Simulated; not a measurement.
# CdInI3 (model cell, started as cubic perovskite with Cd in the octahedra): phonon inputs changed, part 2 of 2

Wanted: the effect of changed and faulty phonon settings on CdInI3 (model cell, started as cubic perovskite with Cd in the octahedra).

DFT PBEsol, scalar-relativistic, plane waves, PAW; PAW set soft_1.

So far, highest frequency on the path or at a solved wavevector (cm⁻¹): step 3 (response at finite wavevector) 151.

The structure was built from a prototype and need not be the compound's stable phase.

### 4. Test: a smaller cell

The change under test: a smaller cell. A smaller cell should stiffen most modes. Against the base run the input also has a cap on SCF iterations.

The input, input.yaml:

```yaml
crystal:
  lattice:
    - [5.488696555, 0.0, 0.0]
    - [0.0, 5.488696555, 0.0]
    - [0.0, 0.0, 5.488696555]
  atoms:
    - { symbol: In, position: [0.0, 0.0, 0.0] }
    - { symbol: Cd, position: [0.5, 0.5, 0.5] }
    - { symbol: I, position: [0.5, 0.5, 0.0] }
    - { symbol: I, position: [0.5, 0.0, 0.5] }
    - { symbol: I, position: [0.0, 0.5, 0.5] }
kpoints:
  mp_grid: { grid: [6, 6, 6] }
hamiltonian:
  xc: pbesol
  pseudopotentials: { kind: paw, paw: { folder: soft_1 }, xc_functional: pbe }
scf:
  occupations: { method: methfessel_paxton, width: 0.2 }
  max_iter: 70
output:
  eigenvalues: true
phonons:
  method: dfpt
  qmesh: [2, 2, 2]
  temperatures: { t_max: 1000, t_step: 50 }
  qpath:
    path:
      - [[0.0, 0.0, 0.0], [0.0, 0.5, 0.0], [0.5, 0.5, 0.0], [0.0, 0.0, 0.0], [0.5, 0.5, 0.5], [0.0, 0.5, 0.0]]
      - [[0.5, 0.5, 0.5], [0.5, 0.5, 0.0]]
    npoints: 10
```

Launch:

```sh
> dft run input.yaml --threads 4 --pin off --max-ram 16384MiB --backend cpu --events-out ev --progress --plain --runs-dir out
```

Numbers of over 12 decimals in the logs are rounded to 6 here.

Log:

```text
Engine: dft, aarch64-unknown-linux-gnu
Pseudopotentials: kind: paw
Pseudopotential: In, paw, valence charge 13, recommended cutoff 420 eV (normal), soft_1/In.paw
Pseudopotential: Cd, paw, valence charge 20, recommended cutoff 420 eV (normal), soft_1/Cd.paw
Pseudopotential: I, paw, valence charge 17, recommended cutoff 420 eV (normal), soft_1/I.paw
Functional definition: PBEsol
  exchange = pbesol_x
  correlation = pbesol_c
Crystal: 5 atoms, lattice volume = 165.351 Å³
Basis set: ecut = 420 eV, 3239 PW (Γ), exchange–correlation on 80×80×80 points (8 copies of the dense FFT grid, shifted against one another)
Bands: 51, of which v1, the nominal top of the filled ones, is band 42 counted from 1 (41 counted from 0)
Symmetry: 48 space group operations
k-points: 20 of 216
Non-local potential: In, projectors of the file, l = 0: 2, l = 1: 2, l = 2: 2, l = 3: 1
Non-local potential: Cd, projectors of the file, l = 0: 3, l = 1: 2, l = 2: 2, l = 3: 1
Non-local potential: I, projectors of the file, l = 0: 2, l = 1: 2, l = 2: 2, l = 3: 1
PAW form: soft (Blöchl's): semilocal exchange-correlation on the pseudo side does not see the compensation charge
PAW frozen core: In, regenerated for the run's functional, and the local potential with it (the file was generated under x = pbe(κ = 0.804, μ = 0.219515), c = pbe(β = 0.066725))
PAW frozen core: Cd, regenerated for the run's functional, and the local potential with it (the file was generated under x = pbe(κ = 0.804, μ = 0.219515), c = pbe(β = 0.066725))
PAW frozen core: I, regenerated for the run's functional, and the local potential with it (the file was generated under x = pbe(κ = 0.804, μ = 0.219515), c = pbe(β = 0.066725))
PAW one-centre angular grid: In, 590 points (default); XC on 64 Gauss nodes
PAW one-centre angular grid: Cd, 590 points (default); XC on 64 Gauss nodes
PAW one-centre angular grid: I, 590 points (default); XC on 64 Gauss nodes
Initial density: superposition of atomic densities (chi_scale 0.1, normalization cell, long waves kept (reshape's long-wave potential 0.00 eV rms))
Initial wavefunctions: pseudopotential atomic-orbital guess
Functional: x = pbesol(κ = 0.804, μ = 0.123457), c = pbesol(β = 0.046)
SCF iter   1: F=—  HF=-36009.964538 eV  |F-HF|=—  |Δ(HF+E_count)|=         —  Δρ=4.69e-2  dr2=4.99e0  ethr=3.10e-3  ⟨swp⟩=10.1  Hψ=4567  notcnv=0
preconditioner: auto → Kerker (q_TF=auto, 2.437 Å⁻¹)  [metal: Δε(μ)=0.067 eV  Ē_g=13.374 eV  σ=0.200 eV  W_gap=0.28  n_scr=32 (ndim 8)  ℏωp=19.6 eV  f_vac=0.027  D(μ)=0.67/eV (n_scr^D=0)]
SCF iter   2: F=—  HF=-36008.396440 eV  |F-HF|=—  |Δ(HF+E_count)|=    1.57e0  S|Δr|=    0.00e0  Δρ=1.75e-2  dr2=1.00e0  ethr=3.10e-3  ⟨swp⟩=3.0  Hψ=2315  notcnv=0  defer=75
preconditioner: auto → Resta (q_TF=auto, 2.437 Å⁻¹)  ε∞=3.3  [insulator: Δε(μ)=0.459 eV  Ē_g=12.925 eV  σ=0.200 eV  W_gap=0.86  n_scr=32 (ndim 8)  ℏωp=19.6 eV  f_vac=0.029  D(μ)=0.40/eV (n_scr^D=0)  ε∞_Penn≈3.3]
SCF iter   3: F=—  HF=-36008.062264 eV  |F-HF|=—  |Δ(HF+E_count)|=   3.34e-1  S|Δr|=    0.00e0  Δρ=4.02e-3  dr2=4.00e-2  ethr=1.19e-3  ⟨swp⟩=3.0  Hψ=1574  notcnv=0  defer=75
SCF iter   4: F=—  HF=-36008.061839 eV  |F-HF|=—  |Δ(HF+E_count)|=   4.26e-4  S|Δr|=    0.00e0  Δρ=1.19e-3  dr2=2.98e-3  ethr=4.76e-5  ⟨swp⟩=2.3  Hψ=1999  notcnv=0  defer=75
SCF iter   5: F=—  HF=-36008.062115 eV  |F-HF|=—  |Δ(HF+E_count)|=   2.77e-4  S|Δr|=    0.00e0  Δρ=4.49e-4  dr2=3.49e-4  ethr=3.54e-6  ⟨swp⟩=2.0  Hψ=1737  notcnv=0  defer=75
SCF iter   6: F=—  HF=-36008.062014 eV  |F-HF|=—  |Δ(HF+E_count)|=   1.01e-4  S|Δr|=    0.00e0  Δρ=8.37e-5  dr2=1.41e-5  ethr=4.16e-7  ⟨swp⟩=2.3  Hψ=1754  notcnv=0  defer=75
SCF iter   7: F=—  HF=-36008.062052 eV  |F-HF|=—  |Δ(HF+E_count)|=   3.79e-5  S|Δr|=    0.00e0  Δρ=2.90e-5  dr2=1.57e-6  ethr=1.68e-8  ⟨swp⟩=2.0  Hψ=1398  notcnv=0  defer=75
SCF iter   8: F=—  HF=-36008.062040 eV  |F-HF|=—  |Δ(HF+E_count)|=   1.23e-5  S|Δr|=    0.00e0  Δρ=7.62e-6  dr2=1.35e-7  ethr=1.87e-9  ⟨swp⟩=2.0  Hψ=1675  notcnv=0  defer=75
SCF iter   9: F=—  HF=-36008.062040 eV  |F-HF|=—  |Δ(HF+E_count)|=   1.51e-7  S|Δr|=    0.00e0  Δρ=2.26e-6  dr2=1.36e-8  ethr=1.61e-10  ⟨swp⟩=2.0  Hψ=1398  notcnv=0  defer=75
SCF iter  10: F=—  HF=-36008.062040 eV  |F-HF|=—  |Δ(HF+E_count)|=   1.39e-8  S|Δr|=    0.00e0  Δρ=4.53e-7  dr2=4.01e-10  ethr=1.62e-11  ⟨swp⟩=2.0  Hψ=1392  notcnv=0  defer=75
SCF iter  11: F=—  HF=-36008.062040 eV  |F-HF|=—  |Δ(HF+E_count)|=  3.20e-10  S|Δr|=    0.00e0  Δρ=1.52e-7  dr2=3.33e-11  ethr=1.00e-12  ⟨swp⟩=2.0  Hψ=1100  notcnv=0  defer=75
SCF iter  12: F=-36008.062040 eV  HF=-36008.062040 eV  |F-HF|=7.28e-12  |Δ(HF+E_count)|=    0.00e0  S|Δr|=    0.00e0  Δρ=3.07e-8  dr2=1.30e-12  ethr=1.00e-12  ⟨swp⟩=15.7  Hψ=6034  notcnv=0
SCF 1 converged in 12 iterations: F = -36008.062040 eV  dr2 = 1.30e-12
[...]
eigensolver tolerance schedule: the retry pair's looser diagonalisation over-reported the residual by 744323.07 of it (diagonalisation noise at an unbounded share of the residual, at the tolerance the schedule requests for it); recorded, not acted on — ethr = c·dr2/N_el stays at c = 1.0e-1
[...]
SCF 2 converged in 7 iterations: F = -36008.062040 eV  dr2 = 8.56e-12
phonons: the bands overlap, so this run is a metal and interpolates without the dipole-dipole term. If the crystal is really an insulator or semiconductor, its LO-TO splitting is missing
NSCF: frozen V_eff on 20 k-points
NSCF: frozen V_eff on 64 k-points
DFPT response loops at q = (0, 0, 0) (fractional): preconditioner auto → Kerker (q_TF=auto, 2.437 Å⁻¹) (partly filled bands, converged f_vac=0.037); β = 1.00, the filter's whole step (`scf.mixing.beta` (0.50) is not read by the response loops under this deck's `scf.mixing.preconditioner`; to damp them name `kerker` or `kerker_dos`, under which they read `scf.mixing.beta`, and type it under 1.00, their step now; both keys bind the ground state too); Broyden in place of MSR1
NSCF: frozen V_eff on 128 k-points
DFPT response loops at q = (0, 0, -0.5) (fractional): mixed as the last ones told, above
NSCF: frozen V_eff on 128 k-points
DFPT response loops at q = (0, -0.5, -0.5) (fractional): mixed as the last ones told, above
NSCF: frozen V_eff on 128 k-points
DFPT response loops at q = (-0.5, -0.5, -0.5) (fractional): mixed as the last ones told, above
```

Run time: 5.7 min. Hardware: 4 threads of Arm Neoverse V1, shared host; peak memory 1.7 GiB.

The run was cut off at the time limit after its SCF cycle had converged; no result of it is taken.

The program's message: “Warning:”

The fault put into the input: a cell 5 % too short on each side.

### 5. Test: first element's mass doubled

The change under test: first element's mass doubled. Force constants stay, and frequencies scale with the masses.

input.yaml, as its differences from that of step 4:

```diff
@@ -2,5 +2,5 @@
   lattice:
-    - [5.488696555, 0.0, 0.0]
-    - [0.0, 5.488696555, 0.0]
-    - [0.0, 0.0, 5.488696555]
+    - [5.777575321, 0.0, 0.0]
+    - [0.0, 5.777575321, 0.0]
+    - [0.0, 0.0, 5.777575321]
   atoms:
@@ -18,3 +18,2 @@
   occupations: { method: methfessel_paxton, width: 0.2 }
-  max_iter: 70
 output:
@@ -30 +29,2 @@
     npoints: 10
+  masses: [{ species: In, mass: 229.636 }]
```

Log:

```text
Engine: dft, aarch64-unknown-linux-gnu
Pseudopotentials: kind: paw
Pseudopotential: In, paw, valence charge 13, recommended cutoff 420 eV (normal), soft_1/In.paw
Pseudopotential: Cd, paw, valence charge 20, recommended cutoff 420 eV (normal), soft_1/Cd.paw
Pseudopotential: I, paw, valence charge 17, recommended cutoff 420 eV (normal), soft_1/I.paw
Functional definition: PBEsol
  exchange = pbesol_x
  correlation = pbesol_c
Crystal: 5 atoms, lattice volume = 192.858 Å³
Basis set: ecut = 420 eV, 3791 PW (Γ), exchange–correlation on 80×80×80 points (8 copies of the dense FFT grid, shifted against one another)
Bands: 51, of which v1, the nominal top of the filled ones, is band 42 counted from 1 (41 counted from 0)
Symmetry: 48 space group operations
k-points: 20 of 216
Non-local potential: In, projectors of the file, l = 0: 2, l = 1: 2, l = 2: 2, l = 3: 1
Non-local potential: Cd, projectors of the file, l = 0: 3, l = 1: 2, l = 2: 2, l = 3: 1
Non-local potential: I, projectors of the file, l = 0: 2, l = 1: 2, l = 2: 2, l = 3: 1
PAW form: soft (Blöchl's): semilocal exchange-correlation on the pseudo side does not see the compensation charge
PAW frozen core: In, regenerated for the run's functional, and the local potential with it (the file was generated under x = pbe(κ = 0.804, μ = 0.219515), c = pbe(β = 0.066725))
PAW frozen core: Cd, regenerated for the run's functional, and the local potential with it (the file was generated under x = pbe(κ = 0.804, μ = 0.219515), c = pbe(β = 0.066725))
PAW frozen core: I, regenerated for the run's functional, and the local potential with it (the file was generated under x = pbe(κ = 0.804, μ = 0.219515), c = pbe(β = 0.066725))
PAW one-centre angular grid: In, 590 points (default); XC on 64 Gauss nodes
PAW one-centre angular grid: Cd, 590 points (default); XC on 64 Gauss nodes
PAW one-centre angular grid: I, 590 points (default); XC on 64 Gauss nodes
Initial density: superposition of atomic densities (chi_scale 0.1, normalization cell, long waves kept (reshape's long-wave potential 0.00 eV rms))
Initial wavefunctions: pseudopotential atomic-orbital guess
Functional: x = pbesol(κ = 0.804, μ = 0.123457), c = pbesol(β = 0.046)
SCF iter   1: F=—  HF=-36010.487465 eV  |F-HF|=—  |Δ(HF+E_count)|=         —  Δρ=4.48e-2  dr2=5.39e0  ethr=3.10e-3  ⟨swp⟩=9.7  Hψ=4465  notcnv=0
preconditioner: auto → Kerker (q_TF=auto, 2.375 Å⁻¹)  [metal: Δε(μ)=0.130 eV  Ē_g=12.925 eV  σ=0.200 eV  W_gap=0.45  n_scr=32 (ndim 8)  ℏωp=18.1 eV  f_vac=0.057  D(μ)=0.91/eV (n_scr^D=0)]
SCF iter   2: F=—  HF=-36008.804647 eV  |F-HF|=—  |Δ(HF+E_count)|=    1.68e0  S|Δr|=    0.00e0  Δρ=1.65e-2  dr2=1.01e0  ethr=3.10e-3  ⟨swp⟩=3.0  Hψ=2363  notcnv=0  defer=77
preconditioner: auto → Resta (q_TF=auto, 2.375 Å⁻¹)  ε∞=3.1  [insulator: Δε(μ)=0.191 eV  Ē_g=12.471 eV  σ=0.200 eV  W_gap=0.65  n_scr=32 (ndim 8)  ℏωp=18.1 eV  f_vac=0.051  D(μ)=0.49/eV (n_scr^D=0)  ε∞_Penn≈3.1]
SCF iter   3: F=—  HF=-36008.474829 eV  |F-HF|=—  |Δ(HF+E_count)|=   3.30e-1  S|Δr|=    0.00e0  Δρ=3.67e-3  dr2=3.51e-2  ethr=1.20e-3  ⟨swp⟩=2.9  Hψ=1452  notcnv=0  defer=77
SCF iter   4: F=—  HF=-36008.479362 eV  |F-HF|=—  |Δ(HF+E_count)|=   4.53e-3  S|Δr|=    0.00e0  Δρ=1.18e-3  dr2=2.76e-3  ethr=4.18e-5  ⟨swp⟩=2.0  Hψ=1991  notcnv=0  defer=77
SCF iter   5: F=—  HF=-36008.480145 eV  |F-HF|=—  |Δ(HF+E_count)|=   7.83e-4  S|Δr|=    0.00e0  Δρ=4.00e-4  dr2=4.08e-4  ethr=3.29e-6  ⟨swp⟩=2.0  Hψ=1751  notcnv=0  defer=77
SCF iter   6: F=—  HF=-36008.480043 eV  |F-HF|=—  |Δ(HF+E_count)|=   1.02e-4  S|Δr|=    0.00e0  Δρ=8.79e-5  dr2=2.08e-5  ethr=4.86e-7  ⟨swp⟩=2.0  Hψ=1701  notcnv=0  defer=77
SCF iter   7: F=—  HF=-36008.480071 eV  |F-HF|=—  |Δ(HF+E_count)|=   2.84e-5  S|Δr|=    0.00e0  Δρ=2.14e-5  dr2=8.78e-7  ethr=2.47e-8  ⟨swp⟩=2.0  Hψ=1401  notcnv=0  defer=77
SCF iter   8: F=—  HF=-36008.480079 eV  |F-HF|=—  |Δ(HF+E_count)|=   7.54e-6  S|Δr|=    0.00e0  Δρ=6.65e-6  dr2=9.94e-8  ethr=1.05e-9  ⟨swp⟩=2.0  Hψ=1707  notcnv=0  defer=77
SCF iter   9: F=—  HF=-36008.480079 eV  |F-HF|=—  |Δ(HF+E_count)|=   1.05e-7  S|Δr|=    0.00e0  Δρ=2.67e-6  dr2=1.71e-8  ethr=1.18e-10  ⟨swp⟩=2.0  Hψ=1401  notcnv=0  defer=77
SCF iter  10: F=—  HF=-36008.480079 eV  |F-HF|=—  |Δ(HF+E_count)|=   1.41e-8  S|Δr|=    0.00e0  Δρ=5.28e-7  dr2=8.53e-10  ethr=2.03e-11  ⟨swp⟩=2.0  Hψ=1683  notcnv=0  defer=77
[...]
SCF 1 converged in 12 iterations: F = -36008.480079 eV  dr2 = 2.19e-12
[...]
eigensolver tolerance schedule: the retry pair's looser diagonalisation over-reported the residual by 187995.92 of it (diagonalisation noise at an unbounded share of the residual, at the tolerance the schedule requests for it); recorded, not acted on — ethr = c·dr2/N_el stays at c = 1.0e-1
[...]
SCF 2 converged in 9 iterations: F = -36008.480079 eV  dr2 = 5.53e-12
phonons: the bands overlap, so this run is a metal and interpolates without the dipole-dipole term. If the crystal is really an insulator or semiconductor, its LO-TO splitting is missing
NSCF: frozen V_eff on 20 k-points
NSCF: frozen V_eff on 64 k-points
DFPT response loops at q = (0, 0, 0) (fractional): preconditioner auto → Kerker (q_TF=auto, 2.375 Å⁻¹) (partly filled bands, converged f_vac=0.064); β = 1.00, the filter's whole step (`scf.mixing.beta` (0.50) is not read by the response loops under this deck's `scf.mixing.preconditioner`; to damp them name `kerker` or `kerker_dos`, under which they read `scf.mixing.beta`, and type it under 1.00, their step now; both keys bind the ground state too); Broyden in place of MSR1
NSCF: frozen V_eff on 128 k-points
DFPT response loops at q = (0, 0, -0.5) (fractional): mixed as the last ones told, above
NSCF: frozen V_eff on 128 k-points
DFPT response loops at q = (0, -0.5, -0.5) (fractional): mixed as the last ones told, above
```

The job ended after 5.7 min (4 threads; peak memory 1.9 GiB).

The run was cut off at the time limit after its SCF cycle had converged; no result of it is taken.

The program's message: “Warning:”

### 6. Summary of results

| Property | Result |
| --- | --- |
| highest optical mode at the zone centre (no LO-TO term), base | 140 cm⁻¹ |
| lowest optical zone-centre mode, base | -51.0 cm⁻¹ |

In words: With a smaller cell the run was stopped at its time limit after 339 s, which says nothing on the setting. With first element's mass doubled the run was stopped at its time limit after 339 s, which says nothing on the setting. The base run itself has imaginary modes: it ran to its end, but the structure is not a minimum. With no gap, or one that is small against the smearing, the frequencies hang on the k mesh and the smearing, most of all near Kohn anomalies. A semilocal functional can close a gap that the real compound would have, so the metallic treatment may be an artefact of the level. Spin-orbit coupling is left out, which can matter for the heavy elements here. The PAW files were made for PBE and serve the other functionals too. The starting cell was built on a prototype and not taken from a measurement, so the phase need not exist. These are harmonic frequencies at zero temperature: anharmonic shifts, linewidths and thermal expansion are left out.

[Logs are printed without paths, hosts, clocks, repeated set-up lines and the standing remarks that a program may print on its own settings, such as how far it seeks lower states.]

[Hosts, paths, dates, database ids (printed as entryN), source tags and the programs' standing remarks are cut or masked in the printed files.]
